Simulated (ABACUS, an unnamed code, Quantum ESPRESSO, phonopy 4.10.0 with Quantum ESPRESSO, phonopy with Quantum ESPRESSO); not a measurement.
## Be3Ga (Pm-3m): zone-centre modes from displaced atoms

Is this structure of Be3Ga (Pm-3m) stable at the zone centre?

Main program and level: Quantum ESPRESSO 7.5; DFT PBE, scalar-relativistic, plane waves, PseudoDojo norm-conserving pseudopotentials (first level).

The structure was built from a prototype and need not be the compound's stable phase.

## 1. Starting point

It takes space group Pm-3m (No. 221, cubic). Conventional cell: a = 3.456 Å, b = 3.456 Å, c = 3.456 Å, α = 90.00°, β = 90.00°, γ = 90.00°. Nearest to Ga lie 12 Be at 2.44 Å. Nearest to Be lie 4 Ga at 2.44 Å and 8 Be at 2.44 Å. Farther neighbours are not listed.

## 2. A probe with smearing

A cheap run with smearing and empty bands tells whether the crystal has a gap, which sets the smearing width and the k meshes later on.

This step: DFT PBE, scalar-relativistic, plane waves, PAW; PAW set soft_1 (unnamed code).

The input, input.yaml:

```yaml
crystal:
  lattice:
    - [3.45604904, 0.0, 0.0]
    - [0.0, 3.45604904, 0.0]
    - [0.0, 0.0, 3.45604904]
  atoms:
    - { symbol: Ga, position: [0.0, 0.0, 0.0] }
    - { symbol: Be, position: [0.0, 0.5, 0.5] }
    - { symbol: Be, position: [0.5, 0.0, 0.5] }
    - { symbol: Be, position: [0.5, 0.5, 0.0] }
kpoints:
  mp_grid: { grid: [6, 6, 6] }
hamiltonian:
  xc: pbe
  pseudopotentials: { kind: paw, paw: { folder: soft_1 } }
scf:
  occupations: { method: gaussian, width: 0.1 }
output:
  forces: true
  stress: true
  eigenvalues: true
```

The run is started by

```sh
> dft run input.yaml --threads 2 --pin off --max-ram 5120MiB --backend cpu --events-out ev --progress --plain --runs-dir out
```

Numbers of over 12 decimals in the logs are rounded to 6 here.

The log of the run:

```text
Engine: dft, x86_64-unknown-linux-gnu
Pseudopotentials: kind: paw
Pseudopotential: Ga, paw, valence charge 13, recommended cutoff 420 eV (normal), soft_1/Ga.paw
Pseudopotential: Be, paw, valence charge 2, recommended cutoff 420 eV (normal), soft_1/Be.paw
Functional definition: PBE
  parameter kappa = 0.804
  parameter beta = 0.066725
  exchange = pbe_x(kappa = kappa, mu = beta*pi^2/3)
  correlation = pbe_c(beta = beta)
Crystal: 4 atoms, lattice volume = 41.280 Å³
Basis set: ecut = 420 eV, 799 PW (Γ), exchange–correlation on 48×48×48 points (8 copies of the dense FFT grid, shifted against one another)
Bands: 14, of which v1, the nominal top of the filled ones, is band 10 counted from 1 (9 counted from 0)
Symmetry: 48 space group operations
Space group: Pm-3m (ITA 221), of the structure as read, at distance tolerance 3.5e-5 Å
k-points: 20 of 216
Non-local potential: Ga, projectors of the file, l = 0: 2, l = 1: 2, l = 2: 3, l = 3: 1
[...]
E_smearing   = -0.005677  (= −TS)
  E_closure    = -0.000000  (closes the sum)
  Σ components = -4060.113991   (vs F -4060.113991, Δ=0.00e0)
--- Forces (eV/Å), atoms counted from 1 ---
  atom   1  Ga     0.00000000    -0.00000000    -0.00000000
  atom   2  Be     0.00000000     0.00000000    -0.00000000
  atom   3  Be     0.00000000    -0.00000000     0.00000000
  atom   4  Be     0.00000000     0.00000000     0.00000000
  max |Σ_I F_I| component: 1.81e-30 eV/Å
--- Stress (GPa, compression-positive) ---
        2.610338       0.000000       0.000000
        0.000000       2.610338       0.000000
        0.000000       0.000000       2.610338
  P = ⅓ Tr σ = 2.6103 GPa (26.103 kbar)
--- Band table (eV; the first three rows and the last of 20) ---
  k-point 0: bands = [... 6 lower, 6.9666, 6.9666, 6.9666, 10.8625, 12.1386, 12.1386, 16.6874, 16.6874]
  k-point 1: bands = [... 6 lower, 5.1893, 7.3370, 7.3370, 11.4413, 12.1216, 14.0361, 15.2965, 15.2965]
  k-point 2: bands = [... 6 lower, 2.7193, 8.4291, 8.4291, 11.9639, 12.0864, 12.5737, 12.5737, 15.7025]
  k-point 19: bands = [... 6 lower, 4.5919, 4.5919, 5.2633, 5.3121, 8.8189, 8.8189, 8.8189, 22.2842]
[key lines of the parts left out:]
SCF converged after 7 iterations
Free energy (F): -4060.113991 eV
Fermi energy:    9.703273 eV
```

Elapsed: 0.77 s, on 2 threads of AMD EPYC 7R43, shared host; peak memory 0.34 GiB; 1.3 s of CPU time.

Numbers from this step:

```
pressure          : 2.610 GPa
volume per atom   : 10.32 Å³
gap on the k-mesh : 0 eV
```

No gap opens on this mesh, so smearing is kept; the start stands at 2.6 GPa.

## 3. Relaxing the cell, Quantum ESPRESSO PBE

A level has its own equilibrium cell, which is sought here. Plane waves with PseudoDojo NC potentials: the basis doesn't move with the atoms and converges with the cutoff.

This step: DFT PBE, scalar-relativistic, plane waves, PseudoDojo norm-conserving pseudopotentials (Quantum ESPRESSO 7.5).

The input, relax.py:

```python
import os
import numpy as np
from ase.io import read, write
from ase.calculators.espresso import Espresso, EspressoProfile
from ase.constraints import FixSymmetry
from ase.optimize import BFGS
from ase.filters import FrechetCellFilter

def calculator(label):
    return Espresso(profile=EspressoProfile(command='mpirun -n 2 pw.x -nk 2', pseudo_dir=os.path.abspath('pseudo')), directory=label,
                    pseudopotentials={'Ga': 'Ga.upf', 'Be': 'Be.upf'}, kpts=(12, 12, 12),
                    input_data=dict(ecutwfc=92.0, ecutrho=368.0, occupations='smearing', smearing='fd', degauss=0.00735, conv_thr=1e-10,
                                    mixing_beta=0.7, electron_maxstep=200, tprnfor=True, tstress=True))

atoms = read('POSCAR')
atoms.set_constraint(FixSymmetry(atoms, symprec=1e-3))
atoms.calc = calculator('relax')
opt = BFGS(FrechetCellFilter(atoms), trajectory='relax.traj')
if not opt.run(fmax=0.002, steps=80):
    raise RuntimeError('relaxation not converged')
print('cell', atoms.cell.cellpar().round(4), 'volume per atom', round(atoms.get_volume() / len(atoms), 4))
```

The input, POSCAR:

```
Ga Be
 1.0000000000000000
     3.4560490399999999    0.0000000000000000    0.0000000000000000
     0.0000000000000000    3.4560490399999999    0.0000000000000000
     0.0000000000000000    0.0000000000000000    3.4560490399999999
 Ga  Be 
   1   3
Direct
  0.0000000000000000  0.0000000000000000  0.0000000000000000
  0.0000000000000000  0.5000000000000000  0.5000000000000000
  0.5000000000000000  0.0000000000000000  0.5000000000000000
  0.5000000000000000  0.5000000000000000  0.0000000000000000
```

The run is started by

```sh
> python relax.py
```

The log of the run:

```text
[clock times left out]
Step          Energy          fmax
BFGS:    0    -3218.948106        0.137706
BFGS:    1    -3218.948889        0.127186
BFGS:    2    -3218.953529        0.002743
BFGS:    3    -3218.953532        0.000048
cell [ 3.4788  3.4788  3.4788 90.     90.     90.    ] volume per atom 10.5254
```

The steps of the relaxation:

| step | energy less that of the first step (eV) | volume (Å³) |
| --- | --- | --- |
| 1 | 0.0000 | 41.28 |
| 2 | -0.0008 | 41.34 |
| 3 | -0.0054 | 42.09 |
| 4 | -0.0054 | 42.10 |

| conventional cell, symmetrised | before | after | change |
| --- | --- | --- | --- |
| a (Å) | 3.456 | 3.479 | +0.7 % |
| b (Å) | 3.456 | 3.479 | +0.7 % |
| c (Å) | 3.456 | 3.479 | +0.7 % |
| volume (Å³/atom) | 10.32 | 10.53 | +2.0 % |

Final coordinates:

```
CELL_PARAMETERS angstrom
3.47883 0.00000 0.00000
0.00000 3.47883 0.00000
0.00000 0.00000 3.47883
ATOMIC_POSITIONS crystal
Ga 0.00000 0.00000 0.00000
Be 0.00000 0.50000 0.50000
Be 0.50000 0.00000 0.50000
Be 0.50000 0.50000 0.00000
```

Numbers from this step:

```
volume per atom : 10.53 Å³
```

The cutoff is raised for this step, since the stress converges more slowly than the forces and a low one would shrink the cell.

## 4. Forces on displaced atoms, Quantum ESPRESSO PBE (own cell)

At the zone centre all cells move alike, so single atoms of the unit cell are moved, by 0.01 Å along the few directions that symmetry leaves unlike.

The input, forces.py:

```python
import os
import numpy as np
from ase.io import read, write
from ase.calculators.espresso import Espresso, EspressoProfile
from glob import glob

def calculator(label):
    return Espresso(profile=EspressoProfile(command='mpirun -n 2 pw.x -nk 2', pseudo_dir=os.path.abspath('pseudo')), directory=label,
                    pseudopotentials={'Ga': 'Ga.upf', 'Be': 'Be.upf'}, kpts=(12, 12, 12),
                    input_data=dict(ecutwfc=76.0, ecutrho=304.0, occupations='smearing', smearing='fd', degauss=0.00735, conv_thr=1e-10,
                                    mixing_beta=0.7, electron_maxstep=200, tprnfor=True, tstress=False))

forces = []
for name in sorted(glob('POSCAR-*')):
    atoms = read(name, format='vasp')
    atoms.calc = calculator(name.replace('POSCAR', 'disp'))
    forces.append(atoms.get_forces())
    print(name, 'energy', round(atoms.get_potential_energy(), 6), 'eV  largest force', round(float(abs(forces[-1]).max()), 5), 'eV/A', flush=True)
np.save('forces.npy', np.array(forces))
```

The input, POSCAR:

```
Ga Be
 1.0000000000000000
     3.4788265000000020    0.0000000000000000    0.0000000000000000
     0.0000000000000000    3.4788265000000020    0.0000000000000000
     0.0000000000000000    0.0000000000000000    3.4788265000000020
 Ga  Be 
   1   3
Direct
  0.0000000000000000  0.0000000000000000  0.0000000000000000
  0.0000000000000000  0.5000000000000000  0.5000000000000000
  0.5000000000000000  0.0000000000000000  0.5000000000000000
  0.5000000000000000  0.5000000000000000  0.0000000000000000
```

The input, displace.py:

```python
import phonopy
from phonopy.interface.calculator import read_crystal_structure, write_supercells_with_displacements

cell, info = read_crystal_structure('POSCAR', interface_mode='vasp')
ph = phonopy.Phonopy(cell, supercell_matrix=[1, 1, 1], primitive_matrix='P')
ph.generate_displacements(distance=0.01)
write_supercells_with_displacements('vasp', ph.supercell, ph.supercells_with_displacements)
ph.save('phonopy_disp.yaml')
print(len(ph.supercells_with_displacements), 'displaced supercells of', len(ph.supercell), 'atoms')
```

The run is started by

```sh
> python displace.py
> python forces.py
```

The log of the run:

```text
POSCAR-001 energy -3218.933572 eV  largest force 0.06826 eV/A
POSCAR-002 energy -3218.93376 eV  largest force 0.03088 eV/A
```

The largest force components lie between 0.031 and 0.068 eV/Å.

## 5. Force constants by phonopy, Quantum ESPRESSO PBE (own cell)

Forces over shifts give the constants, symmetry fills in the rest, and the drift of the forces is removed so that the acoustic modes vanish at Γ.

The input, phonons.py:

```python
import numpy as np
import phonopy

ph = phonopy.load('phonopy_disp.yaml', produce_fc=False, is_nac=False)
f = np.load('forces.npy')
ph.forces = f - f.mean(axis=1, keepdims=True)
ph.produce_force_constants()
ph.symmetrize_force_constants()
ph.run_qpoints([[0, 0, 0]])
print('THz', np.round(ph.qpoints.frequencies[0], 3))
ph.set_irreps([0, 0, 0], degeneracy_tolerance=0.05)
ph.show_irreps()
```

The run is started by

```sh
> python phonons.py
```

The log of the run:

```text
THz [-0.     0.     0.     7.003  7.003  7.003 10.854 10.854 10.854 11.884
 11.884 11.884]

-------------------------------
  Irreducible representations
-------------------------------
q-point: [0. 0. 0.]
Point group: m-3m
Point group at q-point: m-3m

Original rotation matrices:

     1         2         3         4         5         6
 --------  --------  --------  --------  --------  --------
  1  0  0  -1  0  0   0 -1  0   0  1  0  -1  0  0   1  0  0
  0  1  0   0 -1  0   1  0  0  -1  0  0   0 -1  0   0  1  0
  0  0  1   0  0 -1   0  0  1   0  0 -1   0  0  1   0  0 -1

     7         8         9        10        11        12
 --------  --------  --------  --------  --------  --------
  0  1  0   0 -1  0   1  0  0  -1  0  0   0 -1  0   0  1  0
 -1  0  0   1  0  0   0 -1  0   0  1  0  -1  0  0   1  0  0
  0  0  1   0  0 -1   0  0 -1   0  0  1   0  0 -1   0  0  1

    13        14        15        16        17        18
 --------  --------  --------  --------  --------  --------
 -1  0  0   1  0  0   0  1  0   0 -1  0   0  0  1   0  0 -1
  0  1  0   0 -1  0   1  0  0  -1  0  0   1  0  0  -1  0  0
  0  0 -1   0  0  1   0  0 -1   0  0  1   0  1  0   0 -1  0

    19        20        21        22        23        24
 --------  --------  --------  --------  --------  --------
  0  0  1   0  0 -1   0  0  1   0  0 -1   0  0  1   0  0 -1
  0 -1  0   0  1  0  -1  0  0   1  0  0   0  1  0   0 -1  0
  1  0  0  -1  0  0   0 -1  0   0  1  0  -1  0  0   1  0  0

    25        26        27        28        29        30
 --------  --------  --------  --------  --------  --------
  0  0 -1   0  0  1   0  0 -1   0  0  1   0  0 -1   0  0  1
  1  0  0  -1  0  0   0 -1  0   0  1  0  -1  0  0   1  0  0
  0 -1  0   0  1  0  -1  0  0   1  0  0   0  1  0   0 -1  0

    31        32        33        34        35        36
 --------  --------  --------  --------  --------  --------
  0  0 -1   0  0  1   0  1  0   0 -1  0   1  0  0  -1  0  0
[...]
37        38        39        40        41        42
 --------  --------  --------  --------  --------  --------
[...]
43        44        45        46        47        48
 --------  --------  --------  --------  --------  --------
[...]
Transformation matrix:

 1.000  0.000  0.000
 0.000  1.000  0.000
 0.000  0.000  1.000

Rotation matrices after transformation matrix:

     E         i        C4        S4       C4^2       sgh
 --------  --------  --------  --------  --------  --------
[...]
C4        S4       C4^2       sgh       C2        sgd
 --------  --------  --------  --------  --------  --------
[...]
C4^2       sgh       C2        sgd       C3        S6
 --------  --------  --------  --------  --------  --------
[...]
C2        sgd       C3        S6        C4        S4
 --------  --------  --------  --------  --------  --------
[...]
C3        S6        C2        sgd       C3        S6
 --------  --------  --------  --------  --------  --------
[...]
C4        S4        C3        S6        C4        S4
 --------  --------  --------  --------  --------  --------
[...]
0  1  0   0 -1  0   0  0  1   0  0 -1   0  0  1   0  0 -1
  1  0  0  -1  0  0   1  0  0  -1  0  0   0 -1  0   0  1  0

    C3        S6        C2        sgd       C3        S6
 --------  --------  --------  --------  --------  --------
  0 -1  0   0  1  0  -1  0  0   1  0  0   0 -1  0   0  1  0
  0  0  1   0  0 -1   0  0  1   0  0 -1   0  0 -1   0  0  1
 -1  0  0   1  0  0   0  1  0   0 -1  0   1  0  0  -1  0  0

    C2        sgd       C3        S6        C4        S4
 --------  --------  --------  --------  --------  --------
 -1  0  0   1  0  0   0  1  0   0 -1  0   1  0  0  -1  0  0
  0  0 -1   0  0  1   0  0 -1   0  0  1   0  0 -1   0  0  1
  0 -1  0   0  1  0  -1  0  0   1  0  0   0  1  0   0 -1  0

Character table:

  1 (  -0.000): T1u
    ( 3,   0.0) ( 3, 180.0) ( 1,   0.0) ( 1, 180.0) ( 1, 180.0) ( 1,   0.0)
    ( 1,   0.0) ( 1, 180.0) ( 1, 180.0) ( 1,   0.0) ( 1, 180.0) ( 1,   0.0)
    ( 1, 180.0) ( 1,   0.0) ( 1, 180.0) ( 1,   0.0) ( 0,   0.0) ( 0,   0.0)
    ( 1, 180.0) ( 1,   0.0) ( 0,   0.0) ( 0,   0.0) ( 1,   0.0) ( 1, 180.0)
    ( 0,   0.0) ( 0,   0.0) ( 1, 180.0) ( 1,   0.0) ( 0,   0.0) ( 0,   0.0)
    ( 1,   0.0) ( 1, 180.0) ( 0,   0.0) ( 0,   0.0) ( 1,   0.0) ( 1, 180.0)
    ( 0,   0.0) ( 0,   0.0) ( 1, 180.0) ( 1,   0.0) ( 0,   0.0) ( 0,   0.0)
    ( 1, 180.0) ( 1,   0.0) ( 0,   0.0) ( 0,   0.0) ( 1,   0.0) ( 1, 180.0)

  4 (   7.003): T1u
    ( 3,   0.0) ( 3, 180.0) ( 1,   0.0) ( 1, 180.0) ( 1, 180.0) ( 1,   0.0)
    ( 1,   0.0) ( 1, 180.0) ( 1, 180.0) ( 1,   0.0) ( 1, 180.0) ( 1,   0.0)
    ( 1, 180.0) ( 1,   0.0) ( 1, 180.0) ( 1,   0.0) ( 0,   0.0) ( 0,   0.0)
    ( 1, 180.0) ( 1,   0.0) ( 0,   0.0) ( 0,   0.0) ( 1,   0.0) ( 1, 180.0)
    ( 0,   0.0) ( 0,   0.0) ( 1, 180.0) ( 1,   0.0) ( 0,   0.0) ( 0,   0.0)
    ( 1,   0.0) ( 1, 180.0) ( 0,   0.0) ( 0,   0.0) ( 1,   0.0) ( 1, 180.0)
    ( 0,   0.0) ( 0,   0.0) ( 1, 180.0) ( 1,   0.0) ( 0,   0.0) ( 0,   0.0)
    ( 1, 180.0) ( 1,   0.0) ( 0,   0.0) ( 0,   0.0) ( 1,   0.0) ( 1, 180.0)

  7 (  10.854): T1u
[...]
10 (  11.884): T2u
    ( 3,   0.0) ( 3, 180.0) ( 1, 180.0) ( 1,   0.0) ( 1, 180.0) ( 1,   0.0)
    ( 1, 180.0) ( 1,   0.0) ( 1, 180.0) ( 1,   0.0) ( 1,   0.0) ( 1, 180.0)
    ( 1, 180.0) ( 1,   0.0) ( 1,   0.0) ( 1, 180.0) ( 0,   0.0) ( 0,   0.0)
    ( 1,   0.0) ( 1, 180.0) ( 0,   0.0) ( 0,   0.0) ( 1, 180.0) ( 1,   0.0)
    ( 0,   0.0) ( 0,   0.0) ( 1,   0.0) ( 1, 180.0) ( 0,   0.0) ( 0,   0.0)
    ( 1, 180.0) ( 1,   0.0) ( 0,   0.0) ( 0,   0.0) ( 1, 180.0) ( 1,   0.0)
    ( 0,   0.0) ( 0,   0.0) ( 1,   0.0) ( 1, 180.0) ( 0,   0.0) ( 0,   0.0)
    ( 1,   0.0) ( 1, 180.0) ( 0,   0.0) ( 0,   0.0) ( 1, 180.0) ( 1,   0.0)
```

Worked out from the results:

| Item | Value |
| --- | --- |
| highest optical zone-centre mode (no LO-TO term) | 396.4 cm⁻¹ |
| lowest optical zone-centre mode | 233.6 cm⁻¹ |

No LO-TO term; unit eigenvectors of the mass-weighted matrix. Modes at Γ, with each element's share of the kinetic energy:

| mode | frequency (cm⁻¹) | symmetry | Ga % | Be % |
| --- | --- | --- | --- | --- |
| 1 | 0.0 | T1u | 72 | 28 |
| 2 | 0.0 | T1u | 72 | 28 |
| 3 | 0.0 | T1u | 72 | 28 |
| 4 | 233.6 | T1u | 13 | 87 |
| 5 | 233.6 | T1u | 13 | 87 |
| 6 | 233.6 | T1u | 13 | 87 |
| 7 | 362.0 | T1u | 15 | 85 |
| 8 | 362.0 | T1u | 15 | 85 |
| 9 | 362.0 | T1u | 15 | 85 |
| 10 | 396.4 | T2u | 0 | 100 |
| 11 | 396.4 | T2u | 0 | 100 |
| 12 | 396.4 | T2u | 0 | 100 |

Displacements in mode 4 (233.6 cm⁻¹), the largest set to 1:
```
Ga1 -0.14  0.00  0.00
Be2  1.00  0.00  0.00
Be3  0.04  0.00  0.00
Be4  0.04  0.00  0.00
```

Displacements in mode 12 (396.4 cm⁻¹), the largest set to 1:
```
Ga1  0.00  0.00  0.00
Be2  0.00 -0.25  0.14
Be3  1.00  0.00 -0.14
Be4 -1.00  0.25  0.00
```

The lowest optical mode at Γ lies at 234 cm⁻¹.

[end of part 1 of 2]

[Host names and launcher messages were left out of these logs when they were recorded.]

[Logs are printed without paths, hosts, clocks, repeated set-up lines and the standing remarks that a program may print on its own settings, such as how far it seeks lower states.]

[Hosts, paths, dates, database ids (printed as entryN), source tags and the programs' standing remarks are cut or masked in the printed files.]
